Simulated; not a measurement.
# Angle-resolved view of ZrS2 on MoS2, part 2 of 3

Wanted: the spectral function of ZrS2 on MoS2 in each sheet's zone.

DFT, PBE, plane-wave PAW, default files, scalar-relativistic (the session's first sound run).

So far, ionisation potential, upper face (eV): step 2 (relaxation) 5.96.

### Step 3. Unfolding onto the small cell (continued)

Shapes are the site's partial DOS without matrix elements, which overweights lines from ligand s bands. Table of intensity by emission energy less the core level's binding energy, zero at the valence-band maximum; read off at these points; values in % of the unpolarised maximum:

```csv
emission energy less the core level's binding energy (eV),S K-beta,"S K-beta, E along x","S K-beta, E along y","S K-beta, E along z","S L2,3",Zr L-beta2,Mo L-beta2
-29.0,0.256,0.255,0.255,0.259,0.135,0.378,0.414
-28.0,0.534,0.532,0.532,0.537,0.287,0.515,0.453
-27.0,0.656,0.677,0.677,0.613,0.358,0.573,0.497
-26.0,0.342,0.354,0.354,0.320,0.190,0.492,0.548
-25.0,0.220,0.223,0.223,0.213,0.162,0.450,0.608
-24.0,0.186,0.187,0.187,0.185,0.172,0.459,0.680
-23.0,0.181,0.180,0.180,0.181,0.197,0.496,0.767
-22.0,0.188,0.187,0.187,0.190,0.235,0.554,0.873
-21.0,0.202,0.201,0.201,0.205,0.289,0.635,1.01
-20.0,0.224,0.222,0.222,0.228,0.368,0.743,1.18
-19.0,0.253,0.250,0.250,0.258,0.487,0.892,1.41
-18.0,0.291,0.288,0.288,0.299,0.678,1.10,1.73
-17.0,0.344,0.339,0.339,0.356,1.01,1.42,2.22
-16.0,0.425,0.415,0.415,0.445,1.71,1.95,3.02
-15.0,0.578,0.554,0.554,0.627,3.72,2.93,4.56
-14.0,0.988,0.923,0.923,1.12,13.1,5.14,7.96
-13.0,1.82,1.72,1.72,2.03,46.4,10.9,14.9
-12.0,2.05,1.79,1.79,2.56,98.1,19.1,18.1
-11.0,1.36,1.28,1.28,1.53,19.6,13.1,11.8
-10.0,1.44,1.44,1.44,1.44,4.62,7.15,8.79
-9.0,1.94,1.98,1.98,1.86,2.11,5.69,9.25
-8.0,3.04,3.15,3.15,2.82,1.24,6.29,12.6
-7.0,6.02,6.39,6.39,5.26,0.874,8.90,21.8
-6.0,21.0,23.1,23.1,16.8,1.35,15.9,45.4
-5.0,47.5,52.0,52.0,38.6,2.39,36.3,71.9
-4.0,80.8,76.7,76.7,89.0,7.81,76.1,87.8
-3.1,99.0,104,104,88.7,4.15,99.7,99.3
-3.0,99.3,104,104,90.1,3.97,99.9,99.7
-2.0,96.9,93.6,93.6,104,3.94,68.7,97.9
-1.7,99.9,93.6,93.6,112,3.91,57.0,96.9
-1.5,97.8,89.4,89.4,114,3.40,50.1,96.7
-1.0,74.5,64.0,64.0,95.6,2.18,35.1,96.8
0.0,19.7,16.4,16.4,26.4,0.575,15.6,66.2
1.0,5.62,5.05,5.05,6.76,0.165,7.99,28.0
```

The broadened DOS, unweighted empty DOS by E, zero at the valence-band maximum; read off at these points:

E (eV), broadened DOS, unweighted empty DOS (states/eV/cell) and a bar:
```
    -0.97        0.0 
    -0.87        0.0 
    -0.67        0.0 
    -0.57        0.0 
    -0.47        0.0 
    -0.27        0.0 
    -0.17        0.0 
    -0.07        0.0 
     0.03        0.0 
     0.23        0.2 
     0.33        0.4 
     0.43        0.7 #
     0.63        1.9 ##
     0.73        2.7 ###
     0.83        3.4 ####
     1.03        4.8 ######
     1.13        5.4 #######
     1.23        5.9 #######
     1.43        6.6 ########
     1.53        7.1 #########
     1.63        8.0 ##########
     1.83       11.4 ##############
     1.93       13.8 #################
     2.03       16.5 ####################
     2.13       18.9 #######################
     2.33       22.2 ############################
     2.43       23.1 #############################
     2.53       23.6 #############################
     2.73       24.2 ##############################
     2.83       24.1 ##############################
```

Recipe: projected DOS times atomic cross section and asymmetry factor (linear light, 10° from the polarisation), occupied states only, Fermi edge at 77 K, a Lorentzian width of 0.2 eV growing by 0.05 eV per eV of binding energy, and a resolution of 0.15 eV. Each atom is damped by exp[−depth/(λ cos θ)], θ = 0° from the normal, λ from the universal curve. Curves are cut 10 eV under the photon energy, above any shell that the free atom's threshold puts out of reach, or at the lower edge of the window: 10.9 eV at 21.2 eV, 29.3 eV at 40.8 eV, 29.3 eV at 1486.7 eV, 29.3 eV at 5950 eV and 29.3 eV at 9251.7 eV. A star in tables and legends marks shells that hold the states left over by the projection (0.9 % of the filled ones), a stand-in for orbitals that the files don't project on. Matrix elements of the solid and inelastic losses aren't modelled, nor non-dipole terms, which matter above 3 keV.

Share of each shell in the spectrum's area (%), by photon energy:

```csv
shell,21.2 eV,40.8 eV,1486.7 eV,5950 eV,9251.7 eV
S 3s,0.0,9.4,26.6,38.1,42.7
S 3p,51.5,5.9,12.3,3.6,2.4
Mo 5s,0.0,0.0,0.4,1.3,1.9
Mo 4d,26.1,17.6,12.5,4.2,2.7
Zr 5s,0.0,0.2,0.5,1.2,1.7
Zr 4p,0.0,51.1,43.2,50.2,47.7
Zr 4d,22.2,15.7,4.4,1.1,0.7
```

Cross sections used, in Mb an electron:

```
shell  21.2 eV  40.8 eV  1486.7 eV  5950 eV  9251.7 eV
 S 3s        -     0.21     9.8e-4   3.4e-5     1.0e-5
 S 3p      1.1     0.14     2.5e-4   2.5e-6     5.0e-7
Mo 5s    0.022    0.027     2.2e-4   1.5e-5     5.6e-6
Mo 4d      5.0      1.6     8.4e-4   8.0e-6     1.5e-6
Zr 5s    0.033    0.038     2.2e-4   1.5e-5     5.6e-6
Zr 4p        -      1.0     0.0024   8.2e-5     2.3e-5
Zr 4d      5.5     0.79     5.6e-4   4.9e-6     8.7e-7
```

Regions along c: top from 11.7 to 22.9 Å, bottom from 0.2 to 11.7 Å.

States with weight above 0.08 nearest the zero at K of the zone, within the window kept, -5.7 to 3.6 eV (levels that the program groups as degenerate share a row):

| E (eV) | weight, total | weight, top | weight, bottom |
| --- | --- | --- | --- |
| -1.85 | 0.44 | 0.20 | 0.24 |
| -1.83 | 0.86 | 0.25 | 0.61 |
| -1.52 | 0.93 | 0.00 | 0.93 |
| -0.97 | 0.26 | 0.00 | 0.26 |
| -0.97 | 0.13 | 0.00 | 0.13 |
| -0.71 | 0.37 | 0.01 | 0.36 |
| -0.70 | 0.73 | 0.02 | 0.70 |
| 0.00 | 0.17 | 0.00 | 0.17 |
| 2.00 | 0.50 | 0.50 | 0.00 |
| 2.01 | 0.50 | 0.50 | 0.00 |

States with weight above 0.08 nearest the zero at Γ of the zone, within the window kept, -5.7 to 3.6 eV (levels that the program groups as degenerate share a row):

```
E (eV)  weight, total  weight, top  weight, bottom
 -1.83           0.29         0.00            0.28
 -1.52           0.15         0.00            0.15
 -1.15           0.87         0.59            0.28
 -0.97           1.48         0.01            1.47
 -0.97           0.74         0.04            0.71
 -0.71           0.25         0.00            0.25
 -0.70           0.55         0.06            0.48
 -0.46           1.95         1.93            0.02
  0.00           0.66         0.12            0.54
  1.23           2.00         2.00            0.00
```

The largest force component on a free atom is 0.109 eV/Å. The relaxation held a dispersion term that this run leaves out, so the two needn't agree; the term doesn't enter the levels.

### Step 4. Unfolding onto the lower sheet

The supercell folds the bands of 4 small cells together. Projecting each state on the small cell's wave vectors undoes that and gives the initial-state part of what angle-resolved photoemission maps, without matrix elements.

input.yaml

```yaml
crystal:
  lattice:
    - [6.3036713852, 0.0, 0.0]
    - [-3.1518356926, 5.4591395567, 0.0]
    - [0.0, 0.0, 23.1467899919]
  atoms:
    - { symbol: S, position: [0.3348281007, 0.3345091104, 0.698206254] }
    - { symbol: S, position: [0.6654908896, 0.0003189903, 0.698206254] }
    - { symbol: S, position: [0.9996810097, 0.6651718993, 0.698206254] }
    - { symbol: Zr, position: [0.0, 0.0, 0.6359590583] }
    - { symbol: Zr, position: [0.3333333333, 0.6666666667, 0.6347579937] }
    - { symbol: Zr, position: [0.6666666667, 0.3333333333, 0.6342972492] }
    - { symbol: S, position: [0.3315093399, 0.9996486259, 0.5720086825] }
    - { symbol: S, position: [0.668139286, 0.6684906601, 0.5720086825] }
    - { symbol: S, position: [1.0003513741, 0.331860714, 0.5720086825] }
    - { symbol: S, position: [9.62799e-05, 0.5016032836, 0.4361739386] }
    - { symbol: S, position: [0.0, 0.0, 0.4365086293] }
    - { symbol: S, position: [0.4983967164, 0.4984929963, 0.4361739386] }
    - { symbol: S, position: [0.5015070037, -9.62799e-05, 0.4361739386] }
    - { symbol: Mo, position: [0.1657985861, 0.3331739861, 0.3686215233] }
    - { symbol: Mo, position: [0.1673754, 0.8342014139, 0.3686215233] }
    - { symbol: Mo, position: [0.6666666667, 0.3333333333, 0.3685989944] }
    - { symbol: Mo, position: [0.6668260139, 0.8326246, 0.3686215233] }
    - { symbol: S, position: [4.13334e-05, 0.5006818956, 0.3008502492] }
    - { symbol: S, position: [0.0, 0.0, 0.3008652472] }
    - { symbol: S, position: [0.4993181044, 0.4993594379, 0.3008502492] }
    - { symbol: S, position: [0.5006405621, -4.13334e-05, 0.3008502492] }
kpoints:
  mp_grid: { grid: [6, 6, 1] }
scf:
  occupations: { method: fermi_dirac, width: 0.02 }
  n_extra_bands: 23
hamiltonian:
  xc: pbe
  pseudopotentials: { kind: paw }
output:
  forces: true
  write_potential: true
  volumetric_format: []
  eigenstates:
    kpoints:
      - [0.33333333, 0.33333333, 0.0]
      - [0.25, 0.375, 0.0]
      - [0.16666667, 0.41666667, 0.0]
      - [0.08333333, 0.45833333, 0.0]
      - [0.0, -0.5, 0.0]
      - [-0.08333333, -0.45833333, 0.0]
      # [... 29 more points ...]
      - [0.25, 0.25, 0.0]
      - [0.29166667, 0.29166667, 0.0]
    e_range: [-6.0, 4.0]
    unfold:
      supercell_matrix: [[2, 2, 0], [-2, 0, 0], [0, 0, 1]]
      layers: { axis: 3, edges: [0.008433, 0.504262, 0.990623] }
efield:
  axis: 3
  dipole_correction: true
```

Command:

```console
dft run input.yaml --threads 4 --pin off --max-ram 14336MiB --backend cpu --events-out ev --progress --plain --runs-dir out
```

The job ended after 4 min (4 threads of Arm Neoverse V1, shared host; peak memory 3.4 GiB).

A(k,E), total over k along the path and E. Zero: valence-band maximum.

Ten even steps from '_' (0.1 eV⁻¹) to '@' (7.5 eV⁻¹), each cell a mean:
```
::----::........::--..........----::::--..________..--==--::
------====------::--##@@@@@@%%++------::::::--------::::----
______..--==++++**##**======++**++--::::----------::..______
__..::----::..::--::..::--::..::::----==----::--::::::::..__
::......__......____....__........::::::::..____....____..::
____..__________....______________________..........::..____
::..______........____________________________________..::::
____________________________________________________________
....________________..::::::....________________________....
__..::..________..::..________..::__________......::::::..__
____..::::::----::::....____....::::::....--==--::..________
::......::--==::::::::::::::::::::::----++--::::::........::
......::--==--::....--==++====::::--++++--::....::--::..::..
__..::--::..::::----::::----::--==--::::::::::----====::..__
::::..::::::....--++++++====++==--==::..::::::--::::==::::::
--::::------==++================--::--++==--::....::::==----
--==**++--::----::--::..__..::------::::::========----====--
++++++++++========::....::......--==--::::::::--::::----==++
====::..::====--....::........::..::====------::--------====
::..____..::..________........________::::....::..::::::::--
::::..::::__..__________________________..::::::....____..::
__..==--::::..::::..____________..::::::________....::--::__
```
Columns: k along the path (Å⁻¹) from 0 to 3.14; rows upwards: E (eV) from -5.40 to 3.49.

A(k,E), top over k along the path and E. Zero: valence-band maximum.

Values in eV⁻¹, 12 rows by 16 columns, each cell a mean:
```
0.70 0.76 0.89 1.23 1.24 0.99 0.65 0.88 1.29 1.45 1.15 0.71 0.45 0.61 0.65 0.69
0.29 0.28 0.87 0.92 0.96 1.20 1.64 1.35 0.78 0.39 0.60 0.90 1.06 0.62 0.44 0.30
0.14 0.74 0.41 0.12 0.27 0.94 0.86 0.96 0.93 1.06 1.12 1.08 0.73 1.00 0.47 0.12
1.13 0.56 0.47 0.73 0.81 0.21 0.16 0.13 0.33 0.28 0.20 0.21 0.50 0.37 0.88 1.16
0.15 0.15 0.13 0.11 0.08 0.10 0.11 0.11 0.09 0.10 0.07 0.09 0.13 0.10 0.09 0.13
0.26 0.38 0.27 0.19 0.27 0.30 0.22 0.27 0.32 0.33 0.23 0.58 0.79 0.48 0.29 0.26
1.37 0.89 1.17 1.64 0.89 0.62 0.49 0.54 0.68 0.96 1.04 0.59 0.31 0.90 0.98 1.37
0.29 0.93 1.05 0.34 0.80 0.86 1.19 0.98 0.81 0.90 1.08 1.09 1.41 1.09 1.11 0.29
1.17 1.39 1.58 1.85 1.44 1.18 0.66 0.93 1.32 1.52 1.83 1.95 1.27 1.32 1.24 1.21
1.95 1.85 1.31 0.94 1.11 0.87 1.13 0.95 1.08 1.26 1.09 1.13 1.84 1.44 1.47 1.83
1.23 0.55 0.52 0.65 0.57 0.94 0.92 0.99 0.66 0.27 0.41 0.65 0.49 0.95 1.15 1.32
0.13 0.34 0.21 0.08 0.08 0.07 0.07 0.07 0.10 0.17 0.11 0.07 0.06 0.08 0.12 0.12
```
Columns: k along the path (Å⁻¹) from 0 to 3.14; rows upwards: E (eV) from -5.40 to 3.49.

A(k,E), bottom over k along the path and E. Zero: valence-band maximum.

Values in eV⁻¹, 12 rows by 16 columns, each cell a mean:
```
1.73 2.11 1.27 0.54 0.73 2.19 3.26 2.94 1.73 1.08 1.04 0.49 0.79 1.14 2.12 1.71
0.35 1.01 1.87 2.18 2.88 2.65 1.66 1.97 2.93 2.42 2.10 2.07 1.73 1.44 0.82 0.33
1.12 0.56 0.59 1.05 0.56 0.18 0.13 0.14 0.25 0.48 0.42 0.23 0.18 0.19 0.60 1.13
0.12 0.08 0.09 0.11 0.11 0.10 0.10 0.10 0.09 0.09 0.07 0.06 0.06 0.06 0.08 0.12
0.91 0.24 0.09 0.10 0.21 0.81 0.99 0.96 0.52 0.11 0.08 0.09 0.11 0.16 0.41 0.95
0.39 1.06 1.14 1.31 1.62 0.93 0.39 0.56 1.17 1.14 0.51 1.09 1.52 1.16 0.89 0.35
0.18 0.39 1.18 1.26 0.86 1.24 2.42 1.99 1.09 1.59 2.60 1.68 1.13 0.92 0.26 0.18
1.03 0.98 0.79 1.24 1.69 2.01 1.54 1.67 2.21 1.66 0.73 0.92 0.99 1.50 1.29 1.03
1.28 1.10 1.05 0.74 1.64 2.23 2.25 2.35 1.71 0.97 1.31 1.09 0.75 0.64 1.46 1.34
1.66 2.49 2.06 2.26 1.63 0.52 0.14 0.18 1.06 1.73 0.71 0.68 0.94 1.07 1.27 1.52
1.37 0.41 1.08 1.02 0.29 0.15 0.11 0.12 0.17 0.73 1.86 1.44 1.20 1.15 1.03 1.45
1.32 2.08 1.60 1.15 0.99 0.24 0.03 0.06 0.58 1.11 0.93 0.93 1.16 1.19 1.67 1.31
```
Columns: k along the path (Å⁻¹) from 0 to 3.14; rows upwards: E (eV) from -5.40 to 3.49.

Peaks of A(k,E) at the labelled points: for each region the eleven nearest the zero at most, each over 6 % of that point's highest, and the highest may be left out; weight and spread sum the levels within three half widths or 0.3 eV, so near peaks share levels. Peaks of the spectral function, the first 40 of 90 rows:

```csv
point,weight on,E (eV),A (1/eV),weight near the peak,rms spread of levels (eV)
K,total,-3.5,4.668,2.244,0.129
K,total,-3,4.072,1.885,0.135
K,total,-2.84,3.561,1.741,0.094
K,total,-2.32,3.292,0.942,0
K,total,-1.36,3.421,1.14,0.039
K,total,-1.04,1.222,0.602,0.171
K,total,-0.06,3.274,0.996,0
K,total,0.8,3.402,1.035,0.003
K,total,1.72,3.302,1.028,0.028
K,total,2.94,3.553,1.761,0.13
K,total,3.08,2.991,1.518,0.087
K,top,-4.18,3.312,1.304,0.11
K,top,-3.92,1.682,1.362,0.162
K,top,-3.5,3.251,1.341,0.102
K,top,-2.82,2.421,0.743,0.036
K,top,-1.36,3.147,1.076,0.039
K,top,-1.04,1.071,0.536,0.172
K,top,0.8,3.277,1.027,0.003
K,top,2.74,0.842,0.289,0.099
K,top,3.1,1.621,0.523,0.046
K,bottom,-4.74,3.354,0.99,0
K,bottom,-4.22,3.194,1.035,0.045
K,bottom,-3.68,2.555,0.979,0.112
K,bottom,-3,3.166,0.999,0.051
K,bottom,-2.32,2.997,0.908,0
K,bottom,-1.34,0.281,0.075,0.11
K,bottom,-0.06,3.181,0.993,0
K,bottom,1.72,3.212,1.001,0.01
K,bottom,2.94,2.871,1.001,0.073
Γ,total,-3.72,2.706,1.046,0.069
Γ,total,-2.64,7.152,2.27,0.033
Γ,total,-2.12,4.32,1.812,0.132
Γ,total,-1.84,1.875,1.275,0.102
Γ,total,-1.52,6.785,1.998,0
Γ,total,-1.16,2.707,0.691,0.041
Γ,total,0,3.107,0.941,0
Γ,total,1.22,0.626,0.146,0
Γ,total,2,3.112,1.24,0.085
Γ,total,2.76,9.407,5.203,0.135
Γ,total,3,7.84,4.757,0.125
```

From the valence-band maximum. Planar mean, electrostatic potential against z:

| z (Å) | planar mean, electrostatic potential (eV) |
| --- | --- |
| 0.0 | 5.91 |
| 0.5 | 5.89 |
| 1.0 | 5.86 |
| 1.5 | 5.86 |
| 2.0 | 5.86 |
| 2.5 | 5.86 |
| 3.0 | 5.86 |
| 3.5 | 5.86 |
| 4.0 | 5.85 |
| 4.5 | 5.83 |
| 5.0 | 5.75 |
| 5.5 | 5.34 |
| 6.0 | 3.29 |
| 6.5 | -4.29 |
| 7.0 | -7.92 |
| 7.5 | -6.67 |
| 8.0 | -11.2 |
| 8.5 | -18.6 |
| 9.0 | -12.6 |
| 9.5 | -6.53 |
| 10.0 | -8.02 |
| 10.5 | -5.14 |
| 11.0 | 2.74 |
| 11.5 | 5.04 |
| 12.0 | 4.93 |
| 12.5 | 1.81 |
| 13.0 | -4.02 |
| 13.5 | -5.97 |
| 14.0 | -6.83 |
| 14.5 | -12.9 |
| 15.0 | -11.8 |
| 15.5 | -6.13 |
| 16.0 | -5.66 |
| 16.5 | -3.18 |
| 17.0 | 3.01 |
| 17.5 | 5.38 |
| 18.0 | 5.84 |
| 18.5 | 5.93 |
| 19.0 | 5.95 |
| 19.5 | 5.96 |
| 20.0 | 5.96 |
| 20.5 | 5.96 |
| 21.0 | 5.96 |
| 21.5 | 5.96 |
| 22.0 | 5.96 |
| 22.5 | 5.94 |
| 23.0 | 5.91 |

Regions along c: top from 11.7 to 22.9 Å, bottom from 0.2 to 11.7 Å.

States with weight above 0.08 nearest the zero at Γ of the zone, within the window kept, -5.7 to 3.5 eV (levels that the program groups as degenerate share a row):

```
E (eV)  weight, total  weight, top  weight, bottom
 -2.12           0.84         0.18            0.66
 -2.07           0.23         0.22            0.01
 -1.85           0.10         0.10            0.00
 -1.83           0.11         0.11            0.00
 -1.52           2.00         0.00            2.00
 -1.15           0.65         0.30            0.35
  0.00           0.94         0.06            0.88
  1.23           0.15         0.15            0.00
  2.00           0.39         0.39            0.00
  2.01           0.38         0.38            0.00
```

States with weight above 0.08 nearest the zero at M of the zone, within the window kept, -5.7 to 3.5 eV (levels that the program groups as degenerate share a row):

| E (eV) | weight, total | weight, top | weight, bottom |
| --- | --- | --- | --- |
| -1.85 | 0.30 | 0.10 | 0.20 |
| -1.83 | 0.63 | 0.13 | 0.50 |
| -1.15 | 0.12 | 0.10 | 0.02 |
| -0.97 | 0.67 | 0.00 | 0.67 |
| -0.97 | 0.32 | 0.01 | 0.32 |
| -0.71 | 0.33 | 0.00 | 0.33 |
| -0.70 | 0.66 | 0.03 | 0.63 |
| -0.46 | 0.64 | 0.62 | 0.02 |
| 1.23 | 0.62 | 0.62 | 0.00 |
| 2.00 | 0.20 | 0.20 | 0.00 |

The largest force component on a free atom is 0.109 eV/Å. The relaxation held a dispersion term that this run leaves out, so the two needn't agree; the term doesn't enter the levels.

(Continued in part 3 of 3.)

[Logs are printed without paths, hosts, clocks, repeated set-up lines and the standing remarks that a program may print on its own settings, such as how far it seeks lower states.]

[Hosts, paths, dates, database ids (printed as entryN), source tags and the programs' standing remarks are cut or masked in the printed files.]

[Maps of the electrostatic potential energy from the program leave out the sawtooth potential of an applied field or a dipole correction, so their vacuum need not be flat; work functions include it.]
